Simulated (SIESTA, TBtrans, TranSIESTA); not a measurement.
# Transport through 4 layers of LiF(001) between Ag(100) leads (relaxed at zero bias, lead layers held), part 2 of 4

Which level of theory is enough for the transmission of 4 layers of LiF(001) between Ag(100) leads (relaxed at zero bias, lead layers held)? The current runs along the third cell vector; the first and last atoms are layers of the leads.

SIESTA 5.4.2, TranSIESTA 5.4.2 and TBtrans 5.4.2; PBE, numerical atomic orbitals (DZP), PseudoDojo norm-conserving files converted to PSML; other levels are named step by step (the session's first sound run).

So far. Step 2 (Relaxation with the leads held): The path lists 6 of the run's 7 geometries; the energy of the last one is missing from the table. From the first geometry to the last the energy changes by -0.0194 eV. Step 3 (Bulk run of the lead): SIESTA lists orbital radii in bohr. The longest on the lead's atoms, 6.90 bohr, is 3.65 Å, so two such orbitals overlap up to 7.30 Å; the nearest atoms of layers two apart are 10.58 Å apart.

## (4) The junction at zero bias

This step: PBE, numerical atomic orbitals (DZP), PseudoDojo norm-conserving files converted to PSML; open system by non-equilibrium Green functions (TranSIESTA 5.4.2).

System of this step: 4 layers of LiF(001) between Ag(100) leads as built, then relaxed. The cell holds 20 atoms: 12 Ag, 4 F and 4 Li. Its edges and angles: a = 2.934 Å, b = 2.934 Å, c = 34.375 Å, α = 90.0°, β = 90.0°, γ = 90.0°. Regions: left electrode layer, 4 atoms (4 Ag); scattering region, 12 atoms (4 Ag, 4 F and 4 Li); right electrode layer, 4 atoms (4 Ag). The structure's axis is c.

The scattering region is made self-consistent with the leads attached; the density comes from a contour in the complex plane, and the charge is free to flow in or out.

DEV.fdf reads:

```
SystemLabel DEV
NumberOfAtoms 20
NumberOfSpecies 3
%block ChemicalSpeciesLabel
  1 47 Ag
  2 9 F
  3 3 Li
%endblock ChemicalSpeciesLabel
LatticeConstant 1.0 Ang
%block LatticeVectors
  2.934493 0.000000 0.000000
  0.000000 2.934493 0.000000
  0.000000 0.000000 34.375000
%endblock LatticeVectors
AtomicCoordinatesFormat Ang
%block AtomicCoordinatesAndAtomicSpecies
  0.000000 0.000000 1.037500 1
  1.467247 1.467247 3.112500 1
  0.000000 0.000000 5.187500 1
  1.467247 1.467247 7.262500 1
  0.000000 0.000000 9.346991 1
  1.467246 1.467246 11.381166 1
  1.467246 1.467246 14.179296 2
  0.000000 0.000000 14.198478 3
  -0.000000 -0.000000 16.187589 2
  1.467247 1.467247 16.177775 3
  1.467246 1.467246 18.187433 2
  0.000000 0.000000 18.197260 3
  0.000000 0.000000 20.195615 2
  1.467247 1.467247 20.176568 3
  -0.000000 0.000000 22.993995 1
  1.467246 1.467246 25.028060 1
  0.000000 0.000000 27.112500 1
  1.467247 1.467247 29.187500 1
  0.000000 0.000000 31.262500 1
  1.467247 1.467247 33.337500 1
%endblock AtomicCoordinatesAndAtomicSpecies
XC.Functional GGA
XC.Authors PBE
PAO.BasisSize DZP
PAO.EnergyShift 0.01 Ry
PAO.SplitNorm 0.15
Mesh.Cutoff 300 Ry
ElectronicTemperature 300 K
Spin non-polarized
MaxSCFIterations 200
SCF.MustConverge true
SCF.DM.Tolerance 0.002
SCF.H.Tolerance 0.03 eV
TS.SCF.DM.Tolerance 0.0001
TS.SCF.H.Tolerance 2.205e-04 Ry
SCF.Mixer.Method Pulay
SCF.Mixer.Weight 0.05
SCF.Mixer.History 10
WriteMullikenPop 1
PAO.Polarization.NonPerturbative true
%block kgrid.MonkhorstPack
  10 0 0 0.0
  0 10 0 0.0
  0 0 2 0.0
%endblock kgrid.MonkhorstPack
%block TS.Elecs
  Left
  Right
%endblock TS.Elecs
%block TS.Elec.Left
  HS ELEC.TSHS
  DM-init bulk
  chemical-potential Left
  semi-inf-direction -A3
  electrode-position 1
  bulk true
  Eta 0.0001 eV
  Out-of-core true
  tbt.Out-of-core false
%endblock TS.Elec.Left
%block TS.Elec.Right
  HS ELEC.TSHS
  DM-init bulk
  chemical-potential Right
  semi-inf-direction +A3
  electrode-position end -1
  bulk true
  Eta 0.0001 eV
  Out-of-core true
  tbt.Out-of-core false
%endblock TS.Elec.Right
%block TS.ChemPots
  Left
  Right
%endblock TS.ChemPots
%block TS.ChemPot.Left
  mu V/2
  contour.eq
    begin
      C-Left
      T-Left
    end
%endblock TS.ChemPot.Left
%block TS.Contour.C-Left
  part circle
  from -110.0 eV + V/2 to -10 kT + V/2
  points 40
  method g-legendre
%endblock TS.Contour.C-Left
%block TS.Contour.T-Left
  part tail
  from prev to inf
  points 10
  method g-fermi
%endblock TS.Contour.T-Left
%block TS.ChemPot.Right
  mu -V/2
  contour.eq
    begin
      C-Right
      T-Right
    end
%endblock TS.ChemPot.Right
%block TS.Contour.C-Right
  part circle
  from -110.0 eV - V/2 to -10 kT - V/2
  points 40
  method g-legendre
%endblock TS.Contour.C-Right
%block TS.Contour.T-Right
  part tail
  from prev to inf
  points 10
  method g-fermi
%endblock TS.Contour.T-Right
TS.Elecs.Neglect.Principal true
TS.Contours.Eq.Pole 2.5 eV
%block TS.Contours.nEq
  neq
%endblock TS.Contours.nEq
%block TS.Contour.nEq.neq
  part line
  from -|V|/2 - 5 kT to |V|/2 + 5 kT
  delta 0.02 eV
  method mid-rule
%endblock TS.Contour.nEq.neq
Diag.ParallelOverK true
SaveElectrostaticPotential true
DM.UseSaveDM true
SolutionMethod transiesta
TS.Voltage 0 eV
TS.SCF.dQ.Converge false
TS.Contours.nEq.Eta 0.005 eV
```

On the command line:

```console
> OMP_NUM_THREADS=1 mpirun -n 4 siesta DEV.fdf > dzp.scf0.out
```

Log:

```text
[set-up: chosen lines alone; mixer, timer, moment and ruler lines and repeats of a warning are left out throughout]
                           *  WELCOME TO SIESTA  *
reinit: Reading from file DEV.fdf
reinit: System Label: DEV
Semicore shell(s) with  8 electrons included in the valence for Ag
Semicore shell(s) with  2 electrons included in the valence for Li
# WARNING: This information might be incomplete!
siesta: System type = bulk
initatomlists: Number of atoms, orbitals, and projectors:     20   304   300
redata: Spin configuration                          = none
redata: Mesh Cutoff                                 =   300.0000 Ry
redata: Max. number of SCF Iter                     =      200
Total number of electrons:   268.000000
siesta: k-grid: Number of k-points = 116
Electrode: Left has very few k-points in the semi-infinite direction, at least 20 is recommended.
ts: Voltage                                         =    0.0000 Volts
ts: Electronic temperature                          =  300.000000 K
ts: Solution method                                 =    BTD
ts:           >> Electrodes <<
ts: >> Left
ts:   Semi-infinite direction for electrode         = negative wrt. E3
ts:   Chemical shift                                =    0.000000 eV
ts:   Electronic temperature                        =  300.000000 K
ts:   Bulk H, S in electrode region                 =    T
ts: >> Right
ts:   Semi-infinite direction for electrode         = positive wrt. E3
ts:   Chemical shift                                =    0.000000 eV
ts:   Electronic temperature                        =  300.000000 K
ts:   Bulk H, S in electrode region                 =    T
ts:            >> Residual contour <<
ts:    Number of poles                              =   16
ts:          >> Equilibrium contour <<
 Left principal cell is perfect!
 Right principal cell is perfect!
Attempting to read DM, EDM from TSDE file... Failed...
Attempting to read DM from file... Failed...
transiesta: Initialization run using siesta
InitMesh: MESH = 32 x 32 x 360 = 368640
InitMesh: Mesh cutoff (required, used) =   300.000   303.125 Ry
[...]
iscf     Eharris(eV)        E_KS(eV)     FreeEng(eV)     dDmax    Ef(eV) dHmax(eV)
   scf:    1   -52557.522008   -53581.119199   -53581.130263  1.470118 -1.159631336.595646
   scf:    2   -39155.037835   -49693.011647   -49693.024190  2.822632  6.167225953.307921
   scf:    3   -53652.459134   -54033.142804   -54033.157986  3.032184 -1.314559 60.875879
   scf:    4   -54070.645754   -54058.356472   -54058.369417  0.158824 -1.086824 10.916152
   scf:    5   -54070.742504   -54065.007027   -54065.019529  0.104714 -1.217693 14.178417
   scf:    6   -54078.045169   -54076.923654   -54076.935746  0.442950 -2.063907 41.037911
   scf:    7   -54079.507016   -54078.632084   -54078.645038  0.075866 -2.251752 37.361275
   scf:    8   -54085.713766   -54083.445226   -54083.460712  0.102072 -2.744347 14.004214
   scf:    9   -54084.463940   -54084.036975   -54084.053647  0.011588 -2.746135  7.907850
   scf:   10   -54084.418685   -54084.302384   -54084.320040  0.009823 -2.704318  3.544951
   scf:   11   -54083.956012   -54084.162909   -54084.180114  0.006829 -2.720101  7.079155
   scf:   12   -54083.811284   -54084.242393   -54084.259142  0.015080 -2.799277  4.893941
   scf:   13   -54084.202097   -54084.313406   -54084.330479  0.015970 -2.790697  1.739534
   scf:   14   -54084.339252   -54084.339673   -54084.356801  0.011397 -2.767807  0.721137
   scf:   15   -54084.337185   -54084.340910   -54084.358117  0.004617 -2.805451  0.308817
   scf:   16   -54084.339013   -54084.340696   -54084.357885  0.004506 -2.793996  0.714066
   scf:   17   -54084.343348   -54084.342252   -54084.359431  0.000947 -2.795351  0.392422
   scf:   18   -54084.342503   -54084.342385   -54084.359568  0.002255 -2.797628  0.371779
   scf:   19   -54084.342977   -54084.342962   -54084.360124  0.002157 -2.801791  0.014180
   scf:   20   -54084.342953   -54084.342965   -54084.360124  0.000590 -2.802664  0.057476
   scf:   21   -54084.343003   -54084.342988   -54084.360136  0.000949 -2.804322  0.009894
SCF Convergence by DM+H criterion
max |DM_out - DM_in|         :     0.0009488408
max |H_out - H_in|      (eV) :     0.0098935501
SCF cycle converged after 21 iterations
[...]
*  WELCOME TO TRANSIESTA  *
[...]
transiesta: Initializing bulk DM in electrodes.
[...]
transiesta: Charge distribution, target =    268.00000
Total charge                  [Q]  :    267.96808
Device                        [D]  :    115.67698
Left                          [E1] :    75.65120
Left                 / device [C1] :     0.31994
Right                         [E2] :    75.65120
Right                / device [C2] :     0.31995
Other                         [O]  :      0.34880
Excess charge                [dQ]  : -3.19187E-02
ts-q:         D        E1        C1        E2        C2         dQ
ts-q:   115.957    75.651    -0.523    75.651    -0.496 -0.141E+01
[...]
iscf     Eharris(eV)        E_KS(eV)     FreeEng(eV)     dDmax    Ef(eV) dHmax(eV)
ts-scf:    1   -65104.367973   -65154.261356   -65154.261356  0.372115 -2.804322 22.520529
[... further lines left out ...]
ts-q:   115.704    75.651     0.263    75.651     0.285 -0.959E-01
ts-scf:   11   -65180.113315   -65184.402394   -65184.402394  0.044342 -2.804322  2.496935
ts-q:   115.727    75.651     0.238    75.651     0.233 -0.152E+00
ts-scf:   12   -65182.118165   -65183.284300   -65183.284300  0.021530 -2.804322  2.465853
ts-q:   115.730    75.651     0.271    75.651     0.275 -0.719E-01
ts-scf:   13   -65185.875925   -65184.615439   -65184.615439  0.017311 -2.804322  1.188673
ts-q:   115.714    75.651     0.301    75.651     0.285 -0.497E-01
ts-scf:   14   -65185.747917   -65185.193987   -65185.193987  0.011427 -2.804322  1.457941
ts-q:   115.724    75.651     0.295    75.651     0.284 -0.465E-01
ts-scf:   15   -65185.099236   -65185.148082   -65185.148082  0.002279 -2.804322  1.114191
ts-q:   115.727    75.651     0.300    75.651     0.294 -0.279E-01
ts-scf:   16   -65185.656039   -65185.408934   -65185.408934  0.004027 -2.804322  0.618820
ts-q:   115.726    75.651     0.299    75.651     0.294 -0.292E-01
ts-scf:   17   -65185.355040   -65185.381597   -65185.381597  0.000232 -2.804322  0.600190
ts-q:   115.730    75.651     0.311    75.651     0.311  0.332E-02
ts-scf:   18   -65186.310771   -65185.861832   -65185.861832  0.006803 -2.804322  0.130487
ts-q:   115.733    75.651     0.310    75.651     0.311  0.416E-02
ts-scf:   19   -65185.859482   -65185.861044   -65185.861044  0.000653 -2.804322  0.201306
ts-q:   115.730    75.651     0.308    75.651     0.309 -0.182E-02
ts-scf:   20   -65185.741593   -65185.799125   -65185.799125  0.000695 -2.804322  0.067183
ts-q:   115.729    75.651     0.307    75.651     0.308 -0.502E-02
ts-scf:   21   -65185.719691   -65185.758259   -65185.758259  0.000537 -2.804322  0.006607
ts-q:   115.729    75.651     0.307    75.651     0.307 -0.510E-02
ts-scf:   22   -65185.753530   -65185.755867   -65185.755867  0.000033 -2.804322  0.002571
SCF Convergence by DM+H criterion
max |DM_out - DM_in|         :     0.0000328013
max |H_out - H_in|      (eV) :     0.0025710677
     Q(TS) - Q(dev)          :    -0.0050997012
SCF cycle converged after 22 iterations
[...]
siesta: E_KS(eV) =           -54084.1836
[...]
Max    0.668575    constrained
[...]
Max    0.668575    constrained
[...]
transiesta: Charge distribution, target =    268.00000
Total charge                  [Q]  :    267.99490
Device                        [D]  :    115.72898
Left                          [E1] :    75.65120
Left                 / device [C1] :     0.30729
Right                         [E2] :    75.65120
Right                / device [C2] :     0.30742
Other                         [O]  :      0.34880
Excess charge                [dQ]  : -5.09970E-03
[...]
siesta: Final energy (eV):
siesta:  Band Struct. =   -8172.720075
siesta:       Kinetic =   19641.040368
siesta:       Hartree =   45362.185069
siesta:         Edftu =       0.000000
siesta:       Eso     =       0.000000
siesta:    Ext. field =       0.000000
siesta:         Exch. =   -7894.994914
siesta:         Corr. =    -456.361592
siesta:     Bulk bias =       0.000000
siesta:   Exch.-corr. =   -8351.356506
siesta:  Ion-electron = -111292.894504
siesta:       Ion-ion =     556.841954
siesta:       Ekinion =       0.000000
siesta: D3 dispersion =       0.000000
siesta:         Total =  -54084.183619
ts:         E-dN  =       0.000000
ts:     Band Stru =   -3245.731337
ts:       Kinetic =    8116.005981
ts:      Ion-elec = -110869.432364
ts:         Total =  -65185.755867
siesta:         Fermi =      -2.804322
siesta: Atomic forces (eV/Ang):
siesta:      1    0.000001    0.000001    0.000905
siesta:      2   -0.000001   -0.000001    0.003141
siesta:      3    0.000001    0.000001    0.110186
siesta:      4   -0.000002   -0.000002   -0.644796
siesta:      5    0.000000   -0.000000    0.668575
siesta:      6    0.000001    0.000001   -0.006986
siesta:      7    0.000001    0.000003   -0.013597
siesta:      8    0.000000   -0.000002    0.008265
siesta:      9   -0.000001    0.000001   -0.015170
siesta:     10   -0.000001   -0.000002    0.023747
siesta:     11    0.000002    0.000003    0.015097
siesta:     12    0.000000   -0.000001   -0.023850
siesta:     13   -0.000000    0.000001    0.014362
siesta:     14   -0.000000   -0.000002   -0.008595
siesta:     15   -0.000001   -0.000000    0.006451
siesta:     16   -0.000009   -0.000009   -0.665332
siesta:     17    0.000011    0.000011    0.640805
siesta:     18   -0.000002   -0.000002   -0.109338
siesta:     19    0.000001    0.000001   -0.003075
siesta:     20   -0.000001   -0.000001   -0.000857
siesta: ----------------------------------------
siesta:    Tot    0.000000    0.000000   -0.000061
[...]
WARNING: BASIS_ENTHALPY and BASIS_HARRIS_ENTHALPY files are deprecated. They will be removed in future releases.
[...]
Mulliken Atomic Populations:
Atom #   charge [q] valence [e]  Species
     1    -0.000000   19.000000  Ag
     2    -0.000003   19.000003  Ag
     3    -0.002357   19.002357  Ag
     4     0.023113   18.976887  Ag
     5    -0.095742   19.095742  Ag
     6     0.148126   18.851874  Ag
     7    -0.345302    7.345302  F
     8     0.265094    2.734906  Li
     9    -0.385107    7.385107  F
    10     0.394733    2.605267  Li
    11    -0.385110    7.385110  F
    12     0.394723    2.605277  Li
    13    -0.345318    7.345318  F
    14     0.265104    2.734896  Li
    15     0.148147   18.851853  Ag
    16    -0.095688   19.095688  Ag
    17     0.023029   18.976971  Ag
    18    -0.002340   19.002340  Ag
    19    -0.000003   19.000003  Ag
    20     0.000000   19.000000  Ag
--------------------
 Total     0.005100
[...]
Job completed
Job completed
```

It took 4.2 min on 4 MPI ranks of Arm Neoverse V1, shared host; peak memory 1 GiB.

This step gave:

```yaml
orbitals: 304
excess_charge_of_the_open_region: -0.0051 e
```

The open region is not held to a fixed charge; it ends 0.0051 electron under neutrality, which is small.

[end of part 2 of 4]

[Logs are printed without paths, hosts, clocks, repeated set-up lines and the standing remarks that a program may print on its own settings, such as how far it seeks lower states.]

[Hosts, paths, dates, database ids (printed as entryN), source tags and the programs' standing remarks are cut or masked in the printed files.]

[The hand estimate by Mott's formula is printed only where it lies within 25 % of the full integral.]
